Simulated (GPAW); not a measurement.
**As K-edge XANES of zinc-blende (GaAs)₁₋ₓ(InAs)ₓ at x = 1**

Aim: the As K edge in zinc-blende (GaAs)₁₋ₓ(InAs)ₓ at x = 1, one member of a composition series.

Main program and level: GPAW 26.7.0; X-ray absorption from dipole matrix elements to empty bands, plane-wave PAW PBE.

Report form: the programs' logs are mostly left out.

### Step 1. Set-up

Symmetry: F-43m, No. 216, cubic system. Conventional cell: a = 6.058 Å, b = 6.058 Å, c = 6.058 Å, α = 90.00°, β = 90.00°, γ = 90.00°. Nearest to In lie 4 As at 2.62 Å. Nearest to As lie 4 In at 2.62 Å. 16-atom zinc-blende cell, 8 of 8 Ga sites taken by In at random, lattice constants typed for the ends and interpolated (Vegard). Farther neighbours are not listed.

Coordinates:

```cif
data_structure
_symmetry_space_group_name_H-M 'P 1'
_symmetry_Int_Tables_number 1
_cell_length_a 8.5673
_cell_length_b 8.5673
_cell_length_c 8.5673
_cell_angle_alpha 60.000
_cell_angle_beta 60.000
_cell_angle_gamma 60.000
_cell_volume 444.65
loop_
_atom_site_label
_atom_site_type_symbol
_atom_site_fract_x
_atom_site_fract_y
_atom_site_fract_z
_atom_site_occupancy
In1 In 0.00000 0.00000 0.00000 1
As2 As 0.12500 0.12500 0.12500 1
In3 In 0.00000 0.00000 0.50000 1
As4 As 0.12500 0.12500 0.62500 1
In5 In 0.00000 0.50000 0.00000 1
As6 As 0.12500 0.62500 0.12500 1
In7 In 0.00000 0.50000 0.50000 1
As8 As 0.12500 0.62500 0.62500 1
In9 In 0.50000 0.00000 0.00000 1
As10 As 0.62500 0.12500 0.12500 1
In11 In 0.50000 0.00000 0.50000 1
As12 As 0.62500 0.12500 0.62500 1
In13 In 0.50000 0.50000 0.00000 1
As14 As 0.62500 0.62500 0.12500 1
In15 In 0.50000 0.50000 0.50000 1
As16 As 0.62500 0.62500 0.62500 1
```

### Step 2. Ground state of the crystal

A plain self-consistent run shows whether there is a gap, which decides the set-up of the core-hole run.

File scf.py:

```python
import numpy as np
from ase import Atoms
from ase.parallel import parprint, paropen
from gpaw import GPAW, PW, FermiDirac, Mixer, MixerDif, setup_paths
from gpaw.test import gen
setup_paths.insert(0, '.')
gen('As', name='nch1s', xcname='PBE', corehole=(1, 0, 0), write_xml=True)
from gpaw.mpi import world
world.barrier()

atoms = Atoms('InAsInAsInAsInAsInAsInAsInAsInAs',
    cell=[[0, 6.058, 6.058],
     [6.058, 0, 6.058],
     [6.058, 6.058, 0]],
    scaled_positions=[[0, 0, 0],
     [0.125, 0.125, 0.125],
     [0, 0, 0.5],
     [0.125, 0.125, 0.625],
     [0, 0.5, 0],
     [0.125, 0.625, 0.125],
     [0, 0.5, 0.5],
     [0.125, 0.625, 0.625],
     [0.5, 0, 0],
     [0.625, 0.125, 0.125],
     [0.5, 0, 0.5],
     [0.625, 0.125, 0.625],
     [0.5, 0.5, 0],
     [0.625, 0.625, 0.125],
     [0.5, 0.5, 0.5],
     [0.625, 0.625, 0.625]],
    pbc=True)
atoms.calc = calc = GPAW(legacy_gpaw=True, mode=PW(400, force_complex_dtype=True), xc='PBE', setups={1: 'nch1s'},
    kpts={'size': (4, 4, 4), 'gamma': True}, occupations=FermiDirac(0.05),
    charge=0, mixer=Mixer(0.1, 5, 50), maxiter=150,
    convergence={'density': 0.0001, 'eigenstates': 1e-6}, txt='scf.txt')
energy = atoms.get_potential_energy() + calc.get_reference_energy()
ef = calc.get_fermi_level()
out = dict(energy=energy, fermi=ef, forces=atoms.get_forces().tolist())
parprint(f'all-electron energy {energy:.4f} eV, Fermi level {ef:.4f} eV')
ev = np.array([[calc.get_eigenvalues(k, s) for k in range(len(calc.get_ibz_k_points()))] for s in range(calc.get_number_of_spins())])
out['homo'], out['lumo'], out['counts'] = ev[ev < ef].max(), ev[ev > ef].min(), sorted(set((ev < ef).sum((0, 2)).tolist()))
out['filled'] = (ev[:, 0] < ef).sum(1).tolist()
import json
with paropen('out.json', 'w') as f:
    json.dump(out, f)
```

On the command line:

```sh
$ OMP_NUM_THREADS=1 mpirun -n 4 gpaw python scf.py
```

Run time: 2.1 min. Hardware: 4 MPI ranks of Arm Neoverse N1, shared host; peak memory 0.38 GiB; 8.6 min of CPU time.

The mesh shows no gap, so the system is treated as a metal and the core electron is put at the Fermi level (neutral cell).

### Step 3. Cell without a hole, the energy reference

The photon energy needs a difference of total energies, so the cell and mesh of the coming hole run are first run without a hole.

scf.py, as its differences from that of step 2:

```diff
@@ -32,3 +32,3 @@
 atoms.calc = calc = GPAW(legacy_gpaw=True, mode=PW(400, force_complex_dtype=True), xc='PBE', setups={1: 'nch1s'},
-    kpts={'size': (4, 4, 4), 'gamma': True}, occupations=FermiDirac(0.05),
+    kpts={'size': (3, 3, 3), 'gamma': True}, occupations=FermiDirac(0.1),
     charge=0, mixer=Mixer(0.1, 5, 50), maxiter=150,
```

The job ended after 56 s (4 MPI ranks; peak memory 0.28 GiB; 3.7 min of CPU time).

Reference energy: -1771889.214 eV with the cores included.

### Step 4. Spectrum with XCH, As atom 2

The holes are 8.6 Å apart. In GPAW the data set carries the hole's charge, so charge=0 means a charged cell and charge=-1 a neutral one. The excited electron is kept in the cell, where it fills the lowest empty states and screens the hole. After the field has converged, empty bands are computed with the density fixed and the dipole matrix elements are summed.

The absorber has 4 In at 2.62 Å (tetrahedral).

File xas.py:

```python
import numpy as np
from ase import Atoms
from ase.parallel import parprint, paropen
from gpaw import GPAW, PW, FermiDirac, Mixer, MixerDif, setup_paths
from gpaw.test import gen
setup_paths.insert(0, '.')
gen('As', name='fch1s', xcname='PBE', corehole=(1, 0, 1), write_xml=True)
from gpaw.mpi import world
world.barrier()

atoms = Atoms('InAsInAsInAsInAsInAsInAsInAsInAs',
    cell=[[0, 6.058, 6.058],
     [6.058, 0, 6.058],
     [6.058, 6.058, 0]],
    scaled_positions=[[0, 0, 0],
     [0.125, 0.125, 0.125],
     [0, 0, 0.5],
     [0.125, 0.125, 0.625],
     [0, 0.5, 0],
     [0.125, 0.625, 0.125],
     [0, 0.5, 0.5],
     [0.125, 0.625, 0.625],
     [0.5, 0, 0],
     [0.625, 0.125, 0.125],
     [0.5, 0, 0.5],
     [0.625, 0.125, 0.625],
     [0.5, 0.5, 0],
     [0.625, 0.625, 0.125],
     [0.5, 0.5, 0.5],
     [0.625, 0.625, 0.625]],
    pbc=True)
atoms.calc = calc = GPAW(legacy_gpaw=True, mode=PW(400, force_complex_dtype=True), xc='PBE', setups={1: 'fch1s'},
    kpts={'size': (3, 3, 3), 'gamma': True}, occupations=FermiDirac(0.1),
    charge=-1, mixer=Mixer(0.1, 5, 50), maxiter=150,
    convergence={'density': 0.0001, 'eigenstates': 1e-6}, txt='scf.txt')
energy = atoms.get_potential_energy() + calc.get_reference_energy()
ef = calc.get_fermi_level()
out = dict(energy=energy, fermi=ef, forces=atoms.get_forces().tolist())
parprint(f'all-electron energy {energy:.4f} eV, Fermi level {ef:.4f} eV')
ev = np.array([[calc.get_eigenvalues(k, s) for k in range(len(calc.get_ibz_k_points()))] for s in range(calc.get_number_of_spins())])
out['homo'], out['lumo'], out['counts'] = ev[ev < ef].max(), ev[ev > ef].min(), sorted(set((ev < ef).sum((0, 2)).tolist()))
out['filled'] = (ev[:, 0] < ef).sum(1).tolist()

from ase.units import Ha
from gpaw.xas import dipole_matrix_elements
nb = int(calc.get_number_of_electrons() / 2) + 227
top, nb = nb, nb + 8 + nb // 12
nscf = calc.fixed_density(kpts={'size': (4, 4, 4), 'gamma': True}, nbands=nb,
    convergence={'bands': top, 'eigenstates': 5e-3}, maxiter=60, txt='nscf.txt')
cell = atoms.cell.array
ops = [cell.T @ U.T @ np.linalg.inv(cell.T) for U in nscf.wfs.kd.symmetry.op_scc]
E = np.arange(-6, 30, 0.1)
fwhm = np.interp(E, [4, 25], [2.14, 3.5])
Y, X, zero, highest = 0, 0, 1e9, 1e9
for spin in range(nscf.get_number_of_spins()):
    wfs = nscf.wfs
    mine = wfs.bd.get_slice()  # this rank's bands
    A = dipole_matrix_elements(wfs.setups[1])
    eps = np.zeros((wfs.kd.nibzkpts, nb))
    d = np.zeros((3, A.shape[1], wfs.kd.nibzkpts, nb), complex)
    for kpt in wfs.kpt_u:
        if kpt.s == spin and 1 in kpt.P_ani:
            eps[kpt.k, mine] = kpt.eps_n * Ha
            d[:, :, kpt.k, mine] = (kpt.weight * wfs.nspins / 2) ** 0.5 * np.inner(A, kpt.P_ani[1])
    world.sum(eps)
    world.sum(d)
    T = np.einsum('amkn,bmkn->abkn', d, d.conj()).real
    T = sum(np.einsum('ai,ijkn,bj->abkn', R, T, R) for R in ops) / len(ops)
    empty = eps > ef
    zero, highest = min(zero, eps[empty].min()), min(highest, eps[:, top - 1].min())
    lines = [(eps, T, empty)] if spin == 0 else lines + [(eps, T, empty)]
for eps, T, empty in lines:
    f = np.einsum('aakn->akn', T).reshape(3, -1)
    x = eps.ravel() - zero
    w = np.interp(x, E, fwhm) / 2.35482
    g = np.exp(-0.5 * ((E[:, None] - x) / w) ** 2) / (w * (2 * np.pi) ** 0.5)
    Y = Y + (f * empty.ravel()) @ g.T
    X = X + (f * ~empty.ravel()) @ g.T
out.update(E=E.round(2).tolist(), xas=Y.tolist(), xes=X.tolist(), zero=zero, valid=highest - zero, nk=len(eps), nb=nb)
for i in range(0, len(E), 10):
    parprint(f'{E[i]:7.2f}', *(f'{v:10.3e}' for v in Y[:, i]))
import json
with paropen('out.json', 'w') as f:
    json.dump(out, f)
```

On the command line:

```sh
$ OMP_NUM_THREADS=1 mpirun -n 4 gpaw python xas.py
```

The job ended after 8.3 min (4 MPI ranks; peak memory 0.65 GiB; 33 min of CPU time).

The As K spectrum, As atom 2, excited-electron core hole (neutral cell) (energy from the lowest empty level; intensity scaled to a mean of 1 over the first 20 eV):

```
E (eV)  intensity
 -2.00       0.02
 -1.25       0.12
 -0.50       0.43
  0.25       0.91
  1.00       1.27
  1.75       1.39
  2.50       1.46
  3.25       1.52
  4.00       1.45
  4.75       1.39
  5.50       1.36
  6.25       1.29
  7.00       1.15
  7.75       0.94
  8.50       0.72
  9.25       0.62
 10.00       0.66
 10.75       0.77
 11.50       0.85
 12.25       0.88
 13.00       0.88
 13.75       0.85
 14.50       0.84
 15.25       0.81
 16.00       0.77
 16.75       0.73
 17.50       0.75
 18.25       0.83
 19.00       0.91
 19.75       0.96
 20.50       0.99
 21.25       1.01
 22.00       1.00
 22.75       0.95
 23.50       0.87
 24.25       0.79
 25.00       0.77
 25.75       0.82
 26.50       0.92
 27.25       1.03
 28.00       1.11
```

Main maxima below 27 eV (height): 3.2 eV (1.52), 12.4 eV (0.89) and 21.6 eV (1.01). A K edge sees empty p states on the absorber.

The energy difference (zero at 11902 eV) isn't read as a photon energy: for so heavy an absorber the terms left out (the hole's spin, the functional's error) amount to tens of eV or more.

### Step 5. What came out

```yaml
absorber_and_edge: As K, atom 2 of the ground-state input (counted from 1)
surroundings: 4 In at 2.62 Å (tetrahedral)
highest_intensity_below_24_ev: 3.2 eV above the zero, height 1.52
```

What this shows: The As K edge of atom 2, with 4 In at 2.62 Å (tetrahedral), has its highest intensity of the first 24 eV at 3.2 eV above the zero, 1.5 times the mean level of the first 20 eV (Gaussian full width 2.14 eV up to 4 eV, rising linearly to 3.5 eV at 25 eV). The script folds with a Gaussian, whereas the core hole's own line is a Lorentzian, so the onset is too steep and the first peak too high. The unit cell's mesh shows no gap over 0.35 eV. That is right for a metallic compound; for a small-gap or correlated insulator it would be the fault of the functional or of the assumed magnetic order, and the hole would be screened too well.

[Logs are printed without paths, hosts, clocks, repeated set-up lines and the standing remarks that a program may print on its own settings, such as how far it seeks lower states.]

[Hosts, paths, dates, database ids (printed as entryN), source tags and the programs' standing remarks are cut or masked in the printed files.]

[Lists of maxima count a maximum above −3 eV only where it reaches 4 % of the highest in the window and stands out from its surroundings by 2 % of it (1.5 % where it reaches 55 %); shoulders and weaker maxima are passed over, and of the rest the first, up to two pre-edge ones and the few strongest are named.]
